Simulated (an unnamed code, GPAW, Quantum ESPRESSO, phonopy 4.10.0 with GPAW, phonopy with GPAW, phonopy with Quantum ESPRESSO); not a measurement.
# NaMo (Pm-3m): what a setting does to phonons from forces, part 2 of 2

Aim: how the phonons of NaMo (Pm-3m) from displaced cells move with one setting.

Quantum ESPRESSO 7.5; DFT LDA, scalar-relativistic, plane waves, JTH PAW pseudopotentials (first level; the others are named where they enter).

So far, highest optical zone-centre mode (no LO-TO term) (cm⁻¹): step 5 (force constants by phonopy, Quantum ESPRESSO LDA (own cell)) 288; step 7 (from forces to phonons, smearing 0.1 eV, LDA, phonopy 4.10.0 with GPAW) 286.

The structure was built from a prototype and need not be the compound's stable phase.

## Step 9: Displaced cells, smearing 0.02 eV

Level of this step: DFT LDA, scalar-relativistic, plane waves, GPAW PAW setups (GPAW).

The input, forces.py:

```python
import os
import numpy as np
from ase.io import read, write
from gpaw import GPAW, PW, FermiDirac
from glob import glob
from ase.parallel import parprint, world

def calculator(label):
    return GPAW(mode=PW(650), xc='LDA', kpts={'size': (14, 14, 14), 'gamma': True}, occupations=FermiDirac(0.02),
                convergence={'forces': 1e-4, 'density': 1e-7}, maxiter=200, txt=label + '.txt')

forces = []
for name in sorted(glob('POSCAR-*')):
    atoms = read(name, format='vasp')
    atoms.calc = calculator(name.replace('POSCAR', 'disp'))
    forces.append(atoms.get_forces())
    parprint(name, 'energy', round(atoms.get_potential_energy(), 6), 'eV  largest force', round(float(abs(forces[-1]).max()), 5), 'eV/A', flush=True)
if world.rank == 0:
    np.save('forces.npy', np.array(forces))
```

The input, POSCAR:

```
Mo Na
 1.0000000000000000
     3.2432658999999990    0.0000000000000000    0.0000000000000000
     0.0000000000000000    3.2432658999999990    0.0000000000000000
     0.0000000000000000    0.0000000000000000    3.2432658999999990
 Mo  Na 
   1   1
Direct
  0.0000000000000000  0.0000000000000000  0.0000000000000000
  0.5000000000000000  0.5000000000000000  0.5000000000000000
```

The input, displace.py:

```python
import phonopy
from phonopy.interface.calculator import read_crystal_structure, write_supercells_with_displacements

cell, info = read_crystal_structure('POSCAR', interface_mode='vasp')
ph = phonopy.Phonopy(cell, supercell_matrix=[1, 1, 1], primitive_matrix='P')
ph.generate_displacements(distance=0.02)
write_supercells_with_displacements('vasp', ph.supercell, ph.supercells_with_displacements)
ph.save('phonopy_disp.yaml')
print(len(ph.supercells_with_displacements), 'displaced supercells of', len(ph.supercell), 'atoms')
```

Launch:

```console
python displace.py
mpirun -n 2 gpaw python forces.py
```

Output:

```text
POSCAR-001 energy -9.977432 eV  largest force 0.11168 eV/A
POSCAR-002 energy -9.977432 eV  largest force 0.11168 eV/A
```

The largest force component is 0.11 eV/Å.

## Step 10: From forces to phonons, smearing 0.02 eV

The input, phonons.py:

```python
import numpy as np
import phonopy

ph = phonopy.load('phonopy_disp.yaml', produce_fc=False, is_nac=False)
f = np.load('forces.npy')
ph.forces = f - f.mean(axis=1, keepdims=True)
ph.produce_force_constants()
ph.symmetrize_force_constants()
ph.run_qpoints([[0, 0, 0]])
print('THz', np.round(ph.qpoints.frequencies[0], 3))
ph.set_irreps([0, 0, 0], degeneracy_tolerance=0.05)
ph.show_irreps()
```

Launch:

```console
python phonons.py
```

Output:

```text
THz [-0.     0.     0.     8.578  8.578  8.578]

-------------------------------
  Irreducible representations
-------------------------------
q-point: [0. 0. 0.]
Point group: m-3m
Point group at q-point: m-3m

Original rotation matrices:

     1         2         3         4         5         6
 --------  --------  --------  --------  --------  --------
  1  0  0  -1  0  0   0 -1  0   0  1  0  -1  0  0   1  0  0
  0  1  0   0 -1  0   1  0  0  -1  0  0   0 -1  0   0  1  0
  0  0  1   0  0 -1   0  0  1   0  0 -1   0  0  1   0  0 -1

     7         8         9        10        11        12
 --------  --------  --------  --------  --------  --------
[...]
13        14        15        16        17        18
 --------  --------  --------  --------  --------  --------
[...]
37        38        39        40        41        42
[...]
43        44        45        46        47        48
[...]
Transformation matrix:

 1.000  0.000  0.000
 0.000  1.000  0.000
 0.000  0.000  1.000

[...]
C4        S4       C4^2       sgh       C2        sgd
[...]
C4^2       sgh       C2        sgd       C3        S6
[...]
C2        sgd       C3        S6        C4        S4
[...]
C3        S6        C2        sgd       C3        S6
[...]
C4        S4        C3        S6        C4        S4
[...]
C3        S6        C2        sgd       C3        S6
 --------  --------  --------  --------  --------  --------
[...]
C2        sgd       C3        S6        C4        S4
 --------  --------  --------  --------  --------  --------
[...]
0  0 -1   0  0  1   0  0 -1   0  0  1   0  0 -1   0  0  1
  0 -1  0   0  1  0  -1  0  0   1  0  0   0  1  0   0 -1  0

Character table:

  1 (  -0.000): T1u
    ( 3,   0.0) ( 3, 180.0) ( 1,   0.0) ( 1, 180.0) ( 1, 180.0) ( 1,   0.0)
    ( 1,   0.0) ( 1, 180.0) ( 1, 180.0) ( 1,   0.0) ( 1, 180.0) ( 1,   0.0)
    ( 1, 180.0) ( 1,   0.0) ( 1, 180.0) ( 1,   0.0) ( 0,   0.0) ( 0,   0.0)
[...]
4 (   8.578): T1u
[...]
( 0,   0.0) ( 0,   0.0) ( 1, 180.0) ( 1,   0.0) ( 0,   0.0) ( 0,   0.0)
    ( 1, 180.0) ( 1,   0.0) ( 0,   0.0) ( 0,   0.0) ( 1,   0.0) ( 1, 180.0)
```

The highest optical mode goes from 288.4 cm⁻¹ in the first run to 286.1 cm⁻¹ in the same cell.

## Step 11: Side by side: Quantum ESPRESSO LDA JTH PAW 50 (own cell) and GPAW LDA 650, width 0.02 eV

Modes are paired by rank here, not by symmetry.

Worked out from the results:

```
root-mean-square difference : 2.25 cm⁻¹
largest difference          : 2.25 cm⁻¹
```

Mode numbers are those of the first run; the acoustic modes at Γ are left out. Frequencies side by side, by row:

| q (reciprocal lattice) | mode | Quantum ESPRESSO LDA JTH PAW 50 (own cell) (cm⁻¹) | GPAW LDA 650, width 0.02 eV (cm⁻¹) |
| --- | --- | --- | --- |
| 0 0 0 | 4 | 288.4 | 286.1 |
| 0 0 0 | 5 | 288.4 | 286.1 |
| 0 0 0 | 6 | 288.4 | 286.1 |

The largest difference on the solved modes is 2.2 cm⁻¹, 0.78 % of the first level's highest frequency.

## Step 12: Displaced cells, smearing 0.05 eV

forces.py, as its differences from that of step 9:

```diff
@@ -8,3 +8,3 @@
 def calculator(label):
-    return GPAW(mode=PW(650), xc='LDA', kpts={'size': (14, 14, 14), 'gamma': True}, occupations=FermiDirac(0.02),
+    return GPAW(mode=PW(650), xc='LDA', kpts={'size': (14, 14, 14), 'gamma': True}, occupations=FermiDirac(0.05),
                 convergence={'forces': 1e-4, 'density': 1e-7}, maxiter=200, txt=label + '.txt')
```

POSCAR is that of step 9.

displace.py is that of step 9.

Launch:

```console
python displace.py
mpirun -n 2 gpaw python forces.py
```

Output:

```text
POSCAR-001 energy -9.977574 eV  largest force 0.11153 eV/A
POSCAR-002 energy -9.977574 eV  largest force 0.11153 eV/A
```

The largest force component is 0.11 eV/Å.

## Step 13: From forces to phonons, smearing 0.05 eV

phonons.py is that of step 10.

Launch:

```console
python phonons.py
```

Output:

```text
THz [-0.     0.     0.     8.573  8.573  8.573]

-------------------------------
  Irreducible representations
-------------------------------
q-point: [0. 0. 0.]
Point group: m-3m
Point group at q-point: m-3m

Original rotation matrices:

     1         2         3         4         5         6
 --------  --------  --------  --------  --------  --------
  1  0  0  -1  0  0   0 -1  0   0  1  0  -1  0  0   1  0  0
  0  1  0   0 -1  0   1  0  0  -1  0  0   0 -1  0   0  1  0
  0  0  1   0  0 -1   0  0  1   0  0 -1   0  0  1   0  0 -1

     7         8         9        10        11        12
 --------  --------  --------  --------  --------  --------
[...]
13        14        15        16        17        18
 --------  --------  --------  --------  --------  --------
[...]
37        38        39        40        41        42
[...]
43        44        45        46        47        48
[...]
Transformation matrix:

 1.000  0.000  0.000
 0.000  1.000  0.000
 0.000  0.000  1.000

[...]
C4        S4       C4^2       sgh       C2        sgd
[...]
C4^2       sgh       C2        sgd       C3        S6
[...]
C2        sgd       C3        S6        C4        S4
[...]
C3        S6        C2        sgd       C3        S6
[...]
C4        S4        C3        S6        C4        S4
[...]
C3        S6        C2        sgd       C3        S6
 --------  --------  --------  --------  --------  --------
[...]
C2        sgd       C3        S6        C4        S4
 --------  --------  --------  --------  --------  --------
[...]
0  0 -1   0  0  1   0  0 -1   0  0  1   0  0 -1   0  0  1
  0 -1  0   0  1  0  -1  0  0   1  0  0   0  1  0   0 -1  0

Character table:

  1 (  -0.000): T1u
    ( 3,   0.0) ( 3, 180.0) ( 1,   0.0) ( 1, 180.0) ( 1, 180.0) ( 1,   0.0)
    ( 1,   0.0) ( 1, 180.0) ( 1, 180.0) ( 1,   0.0) ( 1, 180.0) ( 1,   0.0)
    ( 1, 180.0) ( 1,   0.0) ( 1, 180.0) ( 1,   0.0) ( 0,   0.0) ( 0,   0.0)
[...]
4 (   8.573): T1u
[...]
( 0,   0.0) ( 0,   0.0) ( 1, 180.0) ( 1,   0.0) ( 0,   0.0) ( 0,   0.0)
    ( 1, 180.0) ( 1,   0.0) ( 0,   0.0) ( 0,   0.0) ( 1,   0.0) ( 1, 180.0)
```

The highest optical mode goes from 288.4 cm⁻¹ in the first run to 285.9 cm⁻¹ in the same cell.

## Step 14: The two compared: Quantum ESPRESSO LDA JTH PAW 50 (own cell) and GPAW LDA 650, width 0.05 eV

Modes are paired by rank here, not by symmetry.

Numbers from this step:

```yaml
root_mean_square_difference: 2.43 cm⁻¹
largest_difference: 2.43 cm⁻¹
```

Mode numbers are those of the first run; the acoustic modes at Γ are left out. Frequencies side by side, by row:

| q (reciprocal lattice) | mode | Quantum ESPRESSO LDA JTH PAW 50 (own cell) (cm⁻¹) | GPAW LDA 650, width 0.05 eV (cm⁻¹) |
| --- | --- | --- | --- |
| 0 0 0 | 4 | 288.4 | 285.9 |
| 0 0 0 | 5 | 288.4 | 285.9 |
| 0 0 0 | 6 | 288.4 | 285.9 |

The largest difference on the solved modes is 2.4 cm⁻¹, 0.84 % of the first level's highest frequency.

## Step 15: Forces on displaced atoms, smearing 0.2 eV

forces.py, as its differences from that of step 12:

```diff
@@ -8,3 +8,3 @@
 def calculator(label):
-    return GPAW(mode=PW(650), xc='LDA', kpts={'size': (14, 14, 14), 'gamma': True}, occupations=FermiDirac(0.05),
+    return GPAW(mode=PW(650), xc='LDA', kpts={'size': (14, 14, 14), 'gamma': True}, occupations=FermiDirac(0.2),
                 convergence={'forces': 1e-4, 'density': 1e-7}, maxiter=200, txt=label + '.txt')
```

POSCAR is that of step 12.

displace.py is that of step 12.

Launch:

```console
python displace.py
mpirun -n 2 gpaw python forces.py
```

Output:

```text
POSCAR-001 energy -9.985279 eV  largest force 0.11113 eV/A
POSCAR-002 energy -9.985279 eV  largest force 0.11113 eV/A
```

The largest force component is 0.11 eV/Å.

## Step 16: Force constants by phonopy, smearing 0.2 eV

phonons.py is that of step 13.

Launch:

```console
python phonons.py
```

Output:

```text
THz [-0.     0.     0.     8.557  8.557  8.557]

-------------------------------
  Irreducible representations
-------------------------------
q-point: [0. 0. 0.]
Point group: m-3m
Point group at q-point: m-3m

Original rotation matrices:

     1         2         3         4         5         6
 --------  --------  --------  --------  --------  --------
  1  0  0  -1  0  0   0 -1  0   0  1  0  -1  0  0   1  0  0
  0  1  0   0 -1  0   1  0  0  -1  0  0   0 -1  0   0  1  0
  0  0  1   0  0 -1   0  0  1   0  0 -1   0  0  1   0  0 -1

     7         8         9        10        11        12
 --------  --------  --------  --------  --------  --------
[...]
13        14        15        16        17        18
 --------  --------  --------  --------  --------  --------
[...]
37        38        39        40        41        42
[...]
43        44        45        46        47        48
[...]
Transformation matrix:

 1.000  0.000  0.000
 0.000  1.000  0.000
 0.000  0.000  1.000

[...]
C4        S4       C4^2       sgh       C2        sgd
[...]
C4^2       sgh       C2        sgd       C3        S6
[...]
C2        sgd       C3        S6        C4        S4
[...]
C3        S6        C2        sgd       C3        S6
[...]
C4        S4        C3        S6        C4        S4
[...]
C3        S6        C2        sgd       C3        S6
 --------  --------  --------  --------  --------  --------
[...]
C2        sgd       C3        S6        C4        S4
 --------  --------  --------  --------  --------  --------
[...]
0  0 -1   0  0  1   0  0 -1   0  0  1   0  0 -1   0  0  1
  0 -1  0   0  1  0  -1  0  0   1  0  0   0  1  0   0 -1  0

Character table:

  1 (  -0.000): T1u
    ( 3,   0.0) ( 3, 180.0) ( 1,   0.0) ( 1, 180.0) ( 1, 180.0) ( 1,   0.0)
    ( 1,   0.0) ( 1, 180.0) ( 1, 180.0) ( 1,   0.0) ( 1, 180.0) ( 1,   0.0)
    ( 1, 180.0) ( 1,   0.0) ( 1, 180.0) ( 1,   0.0) ( 0,   0.0) ( 0,   0.0)
[...]
4 (   8.557): T1u
[...]
( 0,   0.0) ( 0,   0.0) ( 1, 180.0) ( 1,   0.0) ( 0,   0.0) ( 0,   0.0)
    ( 1, 180.0) ( 1,   0.0) ( 0,   0.0) ( 0,   0.0) ( 1,   0.0) ( 1, 180.0)
```

The highest optical mode goes from 288.4 cm⁻¹ in the first run to 285.4 cm⁻¹ in the same cell.

## Step 17: The two compared: Quantum ESPRESSO LDA JTH PAW 50 (own cell) and GPAW LDA 650, width 0.2 eV

Modes are paired by rank here, not by symmetry.

Worked out from the results:

```yaml
root_mean_square_difference: 2.95 cm⁻¹
largest_difference: 2.95 cm⁻¹
```

Mode numbers are those of the first run; the acoustic modes at Γ are left out. Frequencies side by side, by row:

| q (reciprocal lattice) | mode | Quantum ESPRESSO LDA JTH PAW 50 (own cell) (cm⁻¹) | GPAW LDA 650, width 0.2 eV (cm⁻¹) |
| --- | --- | --- | --- |
| 0 0 0 | 4 | 288.4 | 285.4 |
| 0 0 0 | 5 | 288.4 | 285.4 |
| 0 0 0 | 6 | 288.4 | 285.4 |

The largest difference on the solved modes is 3.0 cm⁻¹, 1.0 % of the first level's highest frequency.

## Step 18: Forces on displaced atoms, smearing 0.4 eV

forces.py, as its differences from that of step 15:

```diff
@@ -8,3 +8,3 @@
 def calculator(label):
-    return GPAW(mode=PW(650), xc='LDA', kpts={'size': (14, 14, 14), 'gamma': True}, occupations=FermiDirac(0.2),
+    return GPAW(mode=PW(650), xc='LDA', kpts={'size': (14, 14, 14), 'gamma': True}, occupations=FermiDirac(0.4),
                 convergence={'forces': 1e-4, 'density': 1e-7}, maxiter=200, txt=label + '.txt')
```

POSCAR is that of step 15.

displace.py is that of step 15.

Launch:

```console
python displace.py
mpirun -n 2 gpaw python forces.py
```

Output:

```text
POSCAR-001 energy -10.01699 eV  largest force 0.1104 eV/A
POSCAR-002 energy -10.01699 eV  largest force 0.1104 eV/A
```

The largest force component is 0.11 eV/Å.

## Step 19: From forces to phonons, smearing 0.4 eV

phonons.py is that of step 16.

Launch:

```console
python phonons.py
```

Output:

```text
THz [-0.    -0.     0.     8.529  8.529  8.529]

-------------------------------
  Irreducible representations
-------------------------------
q-point: [0. 0. 0.]
Point group: m-3m
Point group at q-point: m-3m

Original rotation matrices:

     1         2         3         4         5         6
 --------  --------  --------  --------  --------  --------
  1  0  0  -1  0  0   0 -1  0   0  1  0  -1  0  0   1  0  0
  0  1  0   0 -1  0   1  0  0  -1  0  0   0 -1  0   0  1  0
  0  0  1   0  0 -1   0  0  1   0  0 -1   0  0  1   0  0 -1

     7         8         9        10        11        12
 --------  --------  --------  --------  --------  --------
[...]
13        14        15        16        17        18
 --------  --------  --------  --------  --------  --------
[...]
37        38        39        40        41        42
[...]
43        44        45        46        47        48
[...]
Transformation matrix:

 1.000  0.000  0.000
 0.000  1.000  0.000
 0.000  0.000  1.000

[...]
C4        S4       C4^2       sgh       C2        sgd
[...]
C4^2       sgh       C2        sgd       C3        S6
[...]
C2        sgd       C3        S6        C4        S4
[...]
C3        S6        C2        sgd       C3        S6
[...]
C4        S4        C3        S6        C4        S4
[...]
C3        S6        C2        sgd       C3        S6
 --------  --------  --------  --------  --------  --------
[...]
C2        sgd       C3        S6        C4        S4
 --------  --------  --------  --------  --------  --------
[...]
0  0 -1   0  0  1   0  0 -1   0  0  1   0  0 -1   0  0  1
  0 -1  0   0  1  0  -1  0  0   1  0  0   0  1  0   0 -1  0

Character table:

  1 (  -0.000): T1u
    ( 3,   0.0) ( 3, 180.0) ( 1,   0.0) ( 1, 180.0) ( 1, 180.0) ( 1,   0.0)
    ( 1,   0.0) ( 1, 180.0) ( 1, 180.0) ( 1,   0.0) ( 1, 180.0) ( 1,   0.0)
    ( 1, 180.0) ( 1,   0.0) ( 1, 180.0) ( 1,   0.0) ( 0,   0.0) ( 0,   0.0)
[...]
4 (   8.529): T1u
[...]
( 0,   0.0) ( 0,   0.0) ( 1, 180.0) ( 1,   0.0) ( 0,   0.0) ( 0,   0.0)
    ( 1, 180.0) ( 1,   0.0) ( 0,   0.0) ( 0,   0.0) ( 1,   0.0) ( 1, 180.0)
```

The highest optical mode goes from 288 cm⁻¹ in the first run to 284 cm⁻¹ in the same cell.

## Step 20: Side by side: Quantum ESPRESSO LDA JTH PAW 50 (own cell) and GPAW LDA 650, width 0.4 eV

Worked out from the results:

* root-mean-square difference: 3.89 cm⁻¹
* largest difference: 3.89 cm⁻¹

Optical modes, paired by symmetry label. Frequencies side by side, by row:

| q (reciprocal lattice) | mode | Quantum ESPRESSO LDA JTH PAW 50 (own cell) (cm⁻¹) | GPAW LDA 650, width 0.4 eV (cm⁻¹) |
| --- | --- | --- | --- |
| 0 0 0 | 4 | 288.4 | 284.5 |
| 0 0 0 | 5 | 288.4 | 284.5 |
| 0 0 0 | 6 | 288.4 | 284.5 |

The largest difference on the solved modes is 3.9 cm⁻¹, 1.3 % of the first level's highest frequency, on a mode that goes from 288 to 284 cm⁻¹.

## Step 21: The ladder

Results are set side by side.

Optical modes at the zone centre, no LO-TO term. Levels:

| level | volume (Å³/atom) | highest (cm⁻¹) | median (cm⁻¹) | lowest optical (cm⁻¹) | imaginary modes |
| --- | --- | --- | --- | --- | --- |
| Quantum ESPRESSO LDA JTH PAW 50 (own cell) | 17.06 | 288.4 | 288.4 | 288.4 | 0 |
| GPAW LDA 650, width 0.1 eV | 17.06 | 285.7 | 285.7 | 285.7 | 0 |
| GPAW LDA 650, width 0.02 eV | 17.06 | 286.1 | 286.1 | 286.1 | 0 |
| GPAW LDA 650, width 0.05 eV | 17.06 | 285.9 | 285.9 | 285.9 | 0 |
| GPAW LDA 650, width 0.2 eV | 17.06 | 285.4 | 285.4 | 285.4 | 0 |
| GPAW LDA 650, width 0.4 eV | 17.06 | 284.5 | 284.5 | 284.5 | 0 |

The highest mode spans 284.5 to 288.4 cm⁻¹ over the rows.

## Step 22: What came out

| Quantity | Value |
| --- | --- |
| space group after relaxation | Pm-3m |
| highest and lowest optical mode, Quantum ESPRESSO LDA JTH PAW 50 (own cell) | 288 and 288 cm⁻¹ |
| highest and lowest optical mode, GPAW LDA 650, width 0.1 eV | 286 and 286 cm⁻¹ |
| highest and lowest optical mode, GPAW LDA 650, width 0.02 eV | 286 and 286 cm⁻¹ |
| highest and lowest optical mode, GPAW LDA 650, width 0.05 eV | 286 and 286 cm⁻¹ |
| highest and lowest optical mode, GPAW LDA 650, width 0.2 eV | 285 and 285 cm⁻¹ |
| highest and lowest optical mode, GPAW LDA 650, width 0.4 eV | 284 and 284 cm⁻¹ |
| highest optical zone-centre mode (no LO-TO term) (first level) | 288.4 cm⁻¹ |

**Reading.** Beside width 0.1 eV, width 0.02 eV, width 0.05 eV, width 0.2 eV and width 0.4 eV hold all modes within the tolerance of 3 cm⁻¹, so every setting tried is enough at that level. Against the plane-wave reference width 0.1 eV misses by 0.92 % of its highest frequency (root mean square), an offset that the series doesn't resolve (program, basis, potentials). With Quantum ESPRESSO LDA the optical modes of NaMo at the zone centre lie at 288 cm⁻¹, so it is stable at Γ. No row of the table has an imaginary mode at the zone centre; other wavevectors were not solved. All members share one cell. These are harmonic frequencies at zero temperature: anharmonic shifts and linewidths and thermal expansion are left out. In a metal the frequencies hang on the k mesh and the smearing, most of all near Kohn anomalies. The runs are without spin polarisation, although the cell has an odd electron count or an open d or f shell, so a magnetic state was not tested. The unnamed code's run uses PAW files made for PBE under another functional. The structure is a hypothetical one, built on a prototype.

[Host names and launcher messages were left out of these logs when they were recorded.]

[Logs are printed without paths, hosts, clocks, repeated set-up lines and the standing remarks that a program may print on its own settings, such as how far it seeks lower states.]

[Hosts, paths, dates, database ids (printed as entryN), source tags and the programs' standing remarks are cut or masked in the printed files.]
